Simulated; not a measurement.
# Calculated records

```xyz
4
Lattice="1.678 -4.004 0.000 1.678 4.004 0.000 0.000 0.000 3.413" Properties=species:S:1:pos:R:3 pbc="T T T" subject="BeSi (built on the sites of a database entry of BaSi): phonons and vibrational spectra" method="DFT PBEsol, scalar-relativistic, plane waves, PAW" program="unnamed code" settings_of_one_run="cutoff 420 eV, 12×12×12 k-mesh, 4×4×4 q-mesh, Methfessel-Paxton occupations, smearing width 0.15 eV" cost="2 runs, 7.9 min in all on 8 threads of Arm Neoverse V1, shared host (the runs of this entry)" notes="The structure was built from a prototype and need not be the compound’s stable phase. The program’s warnings: phonon interpolation lacks quadrupole term and vibrations at or below zero. With no gap, or one that is small against the smearing, the frequencies hang on the k mesh and the smearing, most of all near Kohn anomalies. The starting cell was built on a prototype and not taken from a measurement, so the phase need not exist. These are harmonic frequencies at zero temperature: anharmonic shifts, linewidths and thermal expansion are left out." space_group_within_0p01_a="Cmcm" volume_per_atom="11.5 Å³" electronic_character="no gap on this mesh" highest_optical_mode_at_the_zone_centre_no_lo_to_term="598 cm⁻¹" lowest_optical_zone_centre_mode="185 cm⁻¹" lowest_mode_on_the_q_mesh_acoustic_modes_at_gamma_apart="42.2 cm⁻¹" highest_frequency_on_the_path_or_at_a_solved_wavevector="621 cm⁻¹" imaginary_modes_on_the_4x4x4_q_mesh="none"
Be    1.678   -3.379    0.853
Be    1.678    3.379    2.560
Si    1.678   -1.079    0.853
Si    1.678    1.079    2.560
```

[Logs are printed without paths, hosts, clocks, repeated set-up lines and the standing remarks that a program may print on its own settings, such as how far it seeks lower states.]

[Hosts, paths, dates, database ids (printed as entryN), source tags and the programs' standing remarks are cut or masked in the printed files.]
